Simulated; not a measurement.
## Scatterers in a linear Pt chain

Wanted: T(E), conductance and thermopower of the chain with each of a few defects.

Method: DFT PBE, plane waves, PAW; relaxation of a chain's period, in the first sound run; inputs show where later runs differ.

## 1. Set-up

The cell holds 1 atom: 1 Pt. Its edges and angles: a = 7.500 Å, b = 7.500 Å, c = 2.530 Å, α = 90.0°, β = 90.0°, γ = 90.0°. Vacuum lies along a and b. The structure's axis is c.

## 2. Relaxing the period

Band widths follow the bond lengths, so the chain is relaxed first. The atoms and the third cell vector are free; the box across stays fixed as vacuum. Moments are seeded so that a magnetic state can form if it lies lower. A Fermi-Dirac smearing is set since the result may be a metal. The pressure printed is a third of the stress's trace over the whole box, vacuum included; only the stress along the axis is relaxed.

The input, input.yaml:

```yaml
crystal:
  lattice:
    - [7.5, 0.0, 0.0]
    - [0.0, 7.5, 0.0]
    - [0.0, 0.0, 2.5296]
  atoms:
    - { symbol: Pt, position: [0.5, 0.5, 0.0], spin: 0.6 }
magnetization:
  spin_polarized: true
kpoints:
  mp_grid: { grid: [1, 1, 32] }
scf:
  occupations: { method: fermi_dirac, width: 0.05 }
hamiltonian:
  xc: pbe
relax:
  cell: { fix: [a, b, alpha, beta, gamma] }
  max_steps: 60
```

On the command line:

```sh
$ dft run input.yaml --threads 4 --pin off --max-ram 8192MiB --backend cpu --events-out ev --progress --plain --runs-dir out
```

Numbers of over 12 decimals in the logs are rounded to 6 here.

Log:

```text
Engine: dft, aarch64-unknown-linux-gnu
Pseudopotentials: kind: paw
Pseudopotential: Pt, paw, valence charge 18, recommended cutoff 420 eV (normal), Pt.paw
Functional definition: PBE
  parameter kappa = 0.804
  parameter beta = 0.066725
  exchange = pbe_x(kappa = kappa, mu = beta*pi^2/3)
  correlation = pbe_c(beta = beta)
Crystal: 1 atoms, lattice volume = 142.290 Å³
Basis set: ecut = 420 eV, 2777 PW (Γ), exchange–correlation on 108×108×36 points (8 copies of the dense FFT grid, shifted against one another)
Bands: 14, of which v1, the nominal top of the filled ones, is band 9 counted from 1 (8 counted from 0)
Symmetry: 16 space group operations
Space group: P4/mmm (ITA 123), of the structure as read, at distance tolerance 5.2e-5 Å
Magnetic group: BNS 123.339 (UNI 999), of the structure as read, at distance tolerance 5.2e-5 Å
k-points: 17 of 32
Non-local potential: Pt, projectors of the file, l = 0: 3, l = 1: 2, l = 2: 2, l = 3: 1
PAW form: soft (Blöchl's): semilocal exchange-correlation on the pseudo side does not see the compensation charge
PAW one-centre angular grid: Pt, 590 points (default); XC on 64 Gauss nodes
Initial density: superposition of atomic densities (neutral atoms: chi_scale 0, normalization atom)
Starting moments: Σ|m| = 0.6 μB on 1 of 1 site
Initial wavefunctions: pseudopotential atomic-orbital guess
Functional: x = pbe(κ = 0.804, μ = 0.219515), c = pbe(β = 0.066725)
iter 1 solved again at ethr=2.84e-3 eV; its pass at ethr=3.10e-3 eV (dr2=5.10e-1 eV) is discarded
SCF iter   1: F=—  HF=-12520.005916 eV  |F-HF|=—  |Δ(HF+E_count)|=         —  Δρ=1.17e-2 (↑1.13e-2 ↓1.17e-2)  dr2=5.11e-1  dr2_m=6.74e-3  M=0.564 μB ∫|m|=0.564 μB  β_m=0.30  ethr=2.84e-3  ⟨swp⟩=1.0  Hψ=3062  notcnv=0
Mixer restart at iter 1: flushing history
preconditioner: auto → LDOS  [metal: Δε(μ)=0.104 eV  Ē_g=7.377 eV  σ=0.050 eV  W_gap=0.46  n_scr=20 (ndim 8)  ℏωp=9.8 eV  f_vac=0.709  D(μ)=3.51/eV (n_scr^D=20)]
spin=Collinear: LDOS preconditioning applied to the charge; magnetization (m = ρ↑ − ρ↓) channel mixes plain (no charge-response kernel on spin).
SCF iter   2: F=—  HF=-12520.052017 eV  |F-HF|=—  |Δ(HF+E_count)|=   4.61e-2  Δρ=7.44e-3 (↑6.92e-3 ↓7.44e-3)  dr2=1.62e-1  dr2_m=4.71e-3  M=0.541 μB ∫|m|=0.542 μB  β_m=0.50  ethr=2.84e-3  ⟨swp⟩=2.1  Hψ=628  notcnv=0
SCF iter   3: F=—  HF=-12520.189926 eV  |F-HF|=—  |Δ(HF+E_count)|=         —  Δρ=5.05e-3 (↑4.55e-3 ↓5.05e-3)  dr2=8.17e-3  dr2_m=2.39e-2  M=0.285 μB ∫|m|=0.285 μB  β_m=0.50  ethr=9.01e-4  ⟨swp⟩=2.2  Hψ=970  notcnv=0
Mixer restart at iter 3: flushing history
SCF iter   4: F=—  HF=-12520.203514 eV  |F-HF|=—  |Δ(HF+E_count)|=   1.36e-2  Δρ=3.54e-3 (↑3.54e-3 ↓3.32e-3)  dr2=2.19e-3  dr2_m=1.35e-2  M=0.219 μB ∫|m|=0.219 μB  β_m=0.70  ethr=4.54e-5  ⟨swp⟩=2.8  Hψ=936  notcnv=0  defer=7
SCF iter   5: F=—  HF=-12520.213314 eV  |F-HF|=—  |Δ(HF+E_count)|=   9.80e-3  Δρ=1.09e-3 (↑6.78e-4 ↓1.09e-3)  dr2=6.82e-4  dr2_m=8.23e-4  M=0.088 μB ∫|m|=0.088 μB  β_m=0.75  ethr=1.22e-5  ⟨swp⟩=2.0  Hψ=943  notcnv=0  defer=8
SCF iter   6: F=—  HF=-12520.213350 eV  |F-HF|=—  |Δ(HF+E_count)|=   3.67e-5  Δρ=5.56e-4 (↑3.57e-4 ↓5.56e-4)  dr2=3.39e-5  dr2_m=2.53e-4  M=0.048 μB ∫|m|=0.048 μB  β_m=0.88  ethr=3.79e-6  ⟨swp⟩=2.1  Hψ=830  notcnv=0  defer=10
SCF iter   7: F=—  HF=-12520.213654 eV  |F-HF|=—  |Δ(HF+E_count)|=   3.04e-4  Δρ=1.55e-4 (↑1.05e-4 ↓1.55e-4)  dr2=1.95e-5  dr2_m=1.59e-5  M=0.012 μB ∫|m|=0.012 μB  β_m=0.87  ethr=1.89e-7  ⟨swp⟩=2.0  Hψ=865  notcnv=0  defer=10
SCF iter   8: F=—  HF=-12520.213621 eV  |F-HF|=—  |Δ(HF+E_count)|=   3.32e-5  Δρ=3.61e-5 (↑2.57e-5 ↓3.61e-5)  dr2=1.06e-6  dr2_m=8.58e-7  M=0.003 μB ∫|m|=0.003 μB  β_m=0.94  ethr=1.08e-7  ⟨swp⟩=2.0  Hψ=695  notcnv=0  defer=10
SCF iter   9: F=—  HF=-12520.213625 eV  |F-HF|=—  |Δ(HF+E_count)|=   4.54e-6  Δρ=1.50e-5 (↑7.51e-6 ↓1.50e-5)  dr2=1.43e-7  dr2_m=9.75e-8  M=0.001 μB ∫|m|=0.001 μB  β_m=0.91  ethr=5.86e-9  ⟨swp⟩=2.0  Hψ=752  notcnv=0  defer=10
SCF iter  10: F=—  HF=-12520.213626 eV  |F-HF|=—  |Δ(HF+E_count)|=   1.77e-7  Δρ=3.03e-6 (↑3.03e-6 ↓2.19e-6)  dr2=3.77e-9  dr2_m=6.88e-9  M=0.000 μB ∫|m|=0.000 μB  β_m=0.96  ethr=7.96e-10  ⟨swp⟩=2.1  Hψ=748  notcnv=0  defer=10
SCF iter  11: F=—  HF=-12520.213626 eV  |F-HF|=—  |Δ(HF+E_count)|=   1.20e-8  Δρ=3.99e-7 (↑3.99e-7 ↓3.68e-7)  dr2=2.04e-10  dr2_m=1.71e-10  M=0.000 μB ∫|m|=0.000 μB  β_m=0.98  ethr=2.10e-11  ⟨swp⟩=2.0  Hψ=788  notcnv=0  defer=10
SCF iter  12: F=-12520.213626 eV  HF=-12520.213626 eV  |F-HF|=1.82e-12  |Δ(HF+E_count)|=  2.20e-10  Δρ=9.66e-8 (↑5.91e-8 ↓9.66e-8)  dr2=7.44e-12  dr2_m=4.02e-12  M=-0.000 μB ∫|m|=0.000 μB  ethr=1.13e-12  ⟨swp⟩=1.0  Hψ=1378  notcnv=0
WARN: the starting moments were not kept: the SCF closed with an absolute magnetisation of 2.9e-6 μB, where they sum to 0.6 μB in size (1 site). That is at most 0.1 of that sum. Measured as dr2_m measures the in/out step, that magnetisation stands 3.3e-12 eV from none, at or under the dr2_threshold of 1.0e-7 eV: it is no larger than a step whose dr2_m would equal this threshold. The system may hold no moment; this SC [...]
SCF 1 converged in 12 iterations: F = -12520.213626 eV  dr2 = 7.44e-12
  greatest PAW one-centre occupation: 1.000 electrons in one spin orbital (limit 2), on the Pt atom at site 0 (counted from 0), in its partial waves of l = 0
relax step   1: F+E_penalty+E_count = -12520.21362560 eV  Δ(F+E_penalty+E_count) = +0.000e0 eV  max|allowed force component| = 0.000e0 eV/Å  Δτ_max = 0.0000 Å  P = -1.938 GPa  Ω = 142.290 Å³  fix = [a, b, alpha, beta, gamma]  reactions: a -0.103, b -0.103 GPa  (12 SCF iters, dr2 threshold 1.00e-7 eV, accepted)
Crystal: 1 atoms, lattice volume = 135.353 Å³
Basis set: ecut = 420 eV, 2625 PW (Γ), exchange–correlation on 108×108×36 points (8 copies of the dense FFT grid, shifted against one another)
Initial density: handed on by an earlier stage of this run
Starting moments: Σ|m| = 0.6 μB on 1 of 1 site; this step starts from the density that it was given
Initial wavefunctions: those handed on with the density
iter 1 solved again at ethr=2.70e-5 eV; its pass at ethr=3.10e-3 eV (dr2=4.86e-3 eV) is discarded
SCF iter   1: F=—  HF=-12520.399094 eV  |F-HF|=—  |Δ(HF+E_count)|=         —  Δρ=1.53e-3 (↑1.53e-3 ↓1.12e-3)  dr2=4.72e-3  dr2_m=1.10e-4  M=0.021 μB ∫|m|=0.021 μB  β_m=0.65  ethr=2.70e-5  ⟨swp⟩=1.6  Hψ=3393  notcnv=0
preconditioner: auto → LDOS  [metal: Δε(μ)=0.053 eV  Ē_g=7.984 eV  σ=0.050 eV  W_gap=0.24  n_scr=8 (ndim 8)  ℏωp=10.1 eV  f_vac=0.710  D(μ)=1.68/eV (n_scr^D=8)]
[...]
iter 6 did not close the SCF: its close was put off for a magnetic moment that had not settled (scf_convergence_deferred on its scf_iter line)
SCF iter   6: F=-12520.409228 eV  HF=-12520.409228 eV  |F-HF|=6.71e-9  |Δ(HF+E_count)|=   4.08e-8  Δρ=1.72e-6 (↑1.72e-6 ↓1.29e-6)  dr2=1.00e-9  dr2_m=2.29e-9  M=0.000 μB ∫|m|=0.000 μB  β_m=0.90  ethr=5.56e-10  ⟨swp⟩=2.1  Hψ=1579  notcnv=0
iter 7 did not close the SCF: its close was put off for a magnetic moment that had not settled (scf_convergence_deferred on its scf_iter line)
SCF iter   7: F=-12520.409228 eV  HF=-12520.409228 eV  |F-HF|=3.46e-11  |Δ(HF+E_count)|=   8.11e-9  Δρ=1.98e-7 (↑1.68e-7 ↓1.98e-7)  dr2=2.00e-11  dr2_m=2.86e-11  M=0.000 μB ∫|m|=0.000 μB  β_m=0.95  ethr=5.58e-12  ⟨swp⟩=1.0  Hψ=1411  notcnv=0
SCF iter   8: F=-12520.409228 eV  HF=-12520.409228 eV  |F-HF|=5.46e-12  |Δ(HF+E_count)|=  4.73e-11  Δρ=3.96e-8 (↑3.96e-8 ↓1.89e-8)  dr2=1.30e-12  dr2_m=6.59e-13  M=0.000 μB ∫|m|=0.000 μB  ethr=1.00e-12  ⟨swp⟩=1.0  Hψ=1108  notcnv=0
the starting moments were not kept: the SCF closed with an absolute magnetisation of 1.3e-6 μB, where they sum to 0.6 μB in size (1 site). That is at most 0.1 of that sum. Measured as dr2_m measures the in/out step, that magnetisation stands 7.5e-13 eV from none, at or under the dr2_threshold of 1.0e-7 eV: it is no larger than a step whose dr2_m would equal this threshold.
SCF 3 converged in 8 iterations: F = -12520.409228 eV  dr2 = 1.30e-12
relax step   3: F+E_penalty+E_count = -12520.40922775 eV  Δ(F+E_penalty+E_count) = -1.225e-2 eV  max|allowed force component| = 0.000e0 eV/Å  Δτ_max = 0.0000 Å  P = +0.614 GPa  Ω = 130.138 Å³  energy of the carried Pulay correction = +1.420e-3 eV  fix = [a, b, alpha, beta, gamma]  reactions: a -0.103, b -0.103 GPa  (8 SCF iters, dr2 threshold 1.00e-7 eV, accepted)
[...]
relax step   4: F+E_penalty+E_count = -12520.42194182 eV  Δ(F+E_penalty+E_count) = -1.271e-2 eV  max|allowed force component| = 0.000e0 eV/Å  Δτ_max = 0.0000 Å  P = -0.081 GPa  Ω = 132.273 Å³  energy of the carried Pulay correction = +1.169e-3 eV  fix = [a, b, alpha, beta, gamma]  reactions: a -0.104, b -0.104 GPa  (7 SCF iters, dr2 threshold 1.00e-7 eV, accepted)
Basis set: ecut = 420 eV, 2583 PW (Γ), exchange–correlation on 108×108×32 points (8 copies of the dense FFT grid, shifted against one another)
Initial wavefunctions: pseudopotential atomic-orbital guess (no wavefunctions were taken with the density)
iter 1 solved again at ethr=3.65e-7 eV; its pass at ethr=3.10e-3 eV (dr2=6.57e-5 eV) is discarded
SCF iter   1: F=—  HF=-12520.420653 eV  |F-HF|=—  |Δ(HF+E_count)|=         —  Δρ=7.94e-5 (↑7.94e-5 ↓7.94e-5)  dr2=6.37e-6  dr2_m=1.66e-11  M=-0.000 μB ∫|m|=0.000 μB  β_m=0.65  ethr=3.65e-7  ⟨swp⟩=3.2  Hψ=3826  notcnv=0
preconditioner: auto → LDOS  [metal: Δε(μ)=0.084 eV  Ē_g=8.251 eV  σ=0.050 eV  W_gap=0.37  n_scr=8 (ndim 8)  ℏωp=10.2 eV  f_vac=0.711  D(μ)=1.55/eV (n_scr^D=8)]
spin=Collinear: LDOS preconditioning applied to the charge; magnetization (m = ρ↑ − ρ↓) channel mixes plain (no charge-response kernel on spin).
SCF iter   2: F=—  HF=-12520.420658 eV  |F-HF|=—  |Δ(HF+E_count)|=   5.02e-6  Δρ=2.55e-5 (↑2.55e-5 ↓2.55e-5)  dr2=4.89e-7  dr2_m=3.78e-12  M=-0.000 μB ∫|m|=0.000 μB  β_m=0.57  ethr=3.54e-8  ⟨swp⟩=2.2  Hψ=775  notcnv=0
SCF iter   3: F=—  HF=-12520.420659 eV  |F-HF|=—  |Δ(HF+E_count)|=   6.06e-7  Δρ=6.44e-6 (↑6.44e-6 ↓6.43e-6)  dr2=4.00e-8  dr2_m=8.86e-13  M=-0.000 μB ∫|m|=0.000 μB  β_m=0.73  ethr=2.72e-9  ⟨swp⟩=2.3  Hψ=690  notcnv=0
SCF iter   4: F=—  HF=-12520.420659 eV  |F-HF|=—  |Δ(HF+E_count)|=   1.24e-7  Δρ=9.43e-7 (↑9.42e-7 ↓9.43e-7)  dr2=2.40e-9  dr2_m=1.07e-13  M=-0.000 μB ∫|m|=0.000 μB  β_m=0.69  ethr=2.22e-10  ⟨swp⟩=2.1  Hψ=660  notcnv=0
SCF iter   5: F=—  HF=-12520.420659 eV  |F-HF|=—  |Δ(HF+E_count)|=   5.64e-9  Δρ=2.45e-7 (↑2.38e-7 ↓2.45e-7)  dr2=1.65e-10  dr2_m=3.50e-14  M=-0.000 μB ∫|m|=0.000 μB  β_m=0.67  ethr=1.33e-11  ⟨swp⟩=2.6  Hψ=794  notcnv=0
SCF iter   6: F=—  HF=-12520.420659 eV  |F-HF|=—  |Δ(HF+E_count)|=   4.86e-8  Δρ=3.34e-8 (↑3.20e-8 ↓3.34e-8)  dr2=1.19e-12  dr2_m=6.02e-15  M=-0.000 μB ∫|m|=0.000 μB  β_m=0.72  ethr=1.00e-12  ⟨swp⟩=2.3  Hψ=752  notcnv=0
SCF iter   7: F=-12520.420659 eV  HF=-12520.420659 eV  |F-HF|=1.82e-12  |Δ(HF+E_count)|=  1.82e-12  Δρ=7.46e-9 (↑7.46e-9 ↓6.78e-9)  dr2=1.30e-13  dr2_m=5.31e-16  M=-0.000 μB ∫|m|=0.000 μB  ethr=1.00e-12  ⟨swp⟩=3.8  Hψ=1808  notcnv=0
the starting moments were not kept: the SCF closed with an absolute magnetisation of 3.7e-8 μB, where they sum to 0.6 μB in size (1 site). That is at most 0.1 of that sum. Measured as dr2_m measures the in/out step, that magnetisation stands 6.4e-16 eV from none, at or under the dr2_threshold of 1.0e-11 eV: it is no larger than a step whose dr2_m would equal this threshold.
SCF 5 converged in 7 iterations: F = -12520.420659 eV  dr2 = 1.30e-13
relax step   5: F+E_penalty+E_count = -12520.42065865 eV  Δ(F+E_penalty+E_count) = +1.283e-3 eV  max|allowed force component| = 0.000e0 eV/Å  Δτ_max = 0.0000 Å  P = -0.081 GPa  Ω = 132.273 Å³  fix = [a, b, alpha, beta, gamma]  reactions: a -0.102, b -0.102 GPa  stress off target by 3.75e-2 GPa on what of the cell is left free  SCF on the basis re-selected at this cell (its energy is not comparable with the rows above)  (7 SCF iters)
basis re-selected at this cell: Δ(F+E_penalty+E_count) = +1.283e-3 eV, ΔP = +0.001 GPa vs the last step (what re-selecting the basis moved, of the pressure what is left beyond the Pulay correction that the steps carried, after the strain that the cell walked since its last selection, with what the two solves' SCF thresholds leave and, on support functions, any second-order correction that the steps lacked; it is no measure of the basis error at this ecutwfc). The dense FFT grid was sized anew with the basis: this SCF ran on 54×54×16 points, the steps before it on 54×54×18, so part of this shift can come from that change (see relax.cell in the input reference). [rest of the remark cut]
SCF converged after 7 iterations
Magnetization: -0.0000 μB (9.0000 up, 9.0000 down)
Absolute magnetization: 0.0000 μB (∫|ρ↑−ρ↓|, with the PAW one-centre terms)
Spin contamination: 0.0000 ħ² per cell (⟨S²⟩ above its minimum at these occupations)
Per-site moments (μB) at R_I (Å): [(-2.701743260062344e-8, 0.970000)]
Free energy (F): -12520.420659 eV
Harris-Foulkes:  -12520.420659 eV  (|F-HF|=1.82e-12)
Internal energy: -12520.408357 eV  (E = F + TS)
E sigma→0 (E₀):  -12520.414508 eV
Entropy (-TS):   -0.012301 eV (-12.301 meV/atom)
Fermi energy:    -2.799117 eV
--- Per-component energies (eV) ---
  E_band       = -575.901414
  E_kinetic    = 636.562105
  E_local      = -5406.788342  (includes V_loc(G=0)·N_el)
  E_nonlocal   = 201.842073
  E_hartree    = 2291.274949
  E_xc         = -259.005856
  E_vxc        = -298.766165  (∫ρ·V_xc dr)
  E_paw        = -9455.307257  (= ΣΔE_a)
  E_vpaw       = -291.301165  (= ΣTr[D̂ρ^β])
  E_aug_tail   = 0.000199  (compensation charges beyond the density's cutoff)
  E_ewald      = -528.986228
  E_smearing   = -0.012301  (= −TS)
  E_closure    = 0.000000  (closes the sum)
  Σ components = -12520.420659   (vs F -12520.420659, Δ=0.00e0)
--- Forces (eV/Å), atoms counted from 1 ---
  atom   1  Pt     0.00000000     0.00000000     0.00000000
  max |Σ_I F_I| component: 2.02e-28 eV/Å
--- Stress (GPa, compression-positive) ---
       -0.102381       0.000000       0.000000
        0.000000      -0.102381       0.000000
        0.000000       0.000000      -0.037548
  P = ⅓ Tr σ = -0.0808 GPa (-0.808 kbar)
--- Relaxed structure (4 steps of the walk, 4 accepted, 1 SCFs on fresh bases) ---
  F+E_penalty+E_count = -12520.42065865 eV   max|allowed force component| = 0.000e0 eV/Å   (the final SCF, on the basis selected at the relaxed cell)
  cell:  # Å, volume = 132.2728 Å³
    - [7.5, 0.0, 0.0]
    - [0.0, 7.5, 0.0]
    - [0.0, 0.0, 2.351516]
  atoms:
    - { symbol: Pt, position: [0.5, 0.5, 0.0] }
```

It took 7.8 s on 4 threads of Arm Neoverse V1, shared host; peak memory 0.41 GiB.

The steps of the relaxation:

| step | energy less that of the first step (eV) | largest force component (eV/Å) | pressure (GPa) | volume (Å³) |
| --- | --- | --- | --- | --- |
| 1 | 0.0000 | 0.0000 | -1.94 | 142.29 |
| 2 | -0.1833 | 0.0000 | -0.87 | 135.35 |
| 3 | -0.1956 | 0.0000 | 0.61 | 130.14 |
| 4 | -0.2083 | 0.0000 | -0.08 | 132.27 |
| 5* | -0.2070 | 0.0000 | -0.08 | 132.27 |

Relaxation steps marked * repeat the geometry before them on a plane-wave basis chosen anew for their cell, so energy and pressure can jump there.

| cell as run | before | after | change |
| --- | --- | --- | --- |
| c (Å) | 2.530 | 2.352 | -7.0 % |

Final coordinates:

```
Pt
1.0
     7.50000    0.00000    0.00000
     0.00000    7.50000    0.00000
     0.00000    0.00000    2.35152
Pt
1
Direct
  0.50000 0.50000 0.00000
```

This step gave:

```
energy at zero smearing    : -12520.4145 eV
cell length along the wire : 2.352 Å
```

The cell's length comes to 2.352 Å with no moment.

(Part 1 of 4 ends here.)

[Logs are printed without paths, hosts, clocks, repeated set-up lines and the standing remarks that a program may print on its own settings, such as how far it seeks lower states.]

[Hosts, paths, dates, database ids (printed as entryN), source tags and the programs' standing remarks are cut or masked in the printed files.]
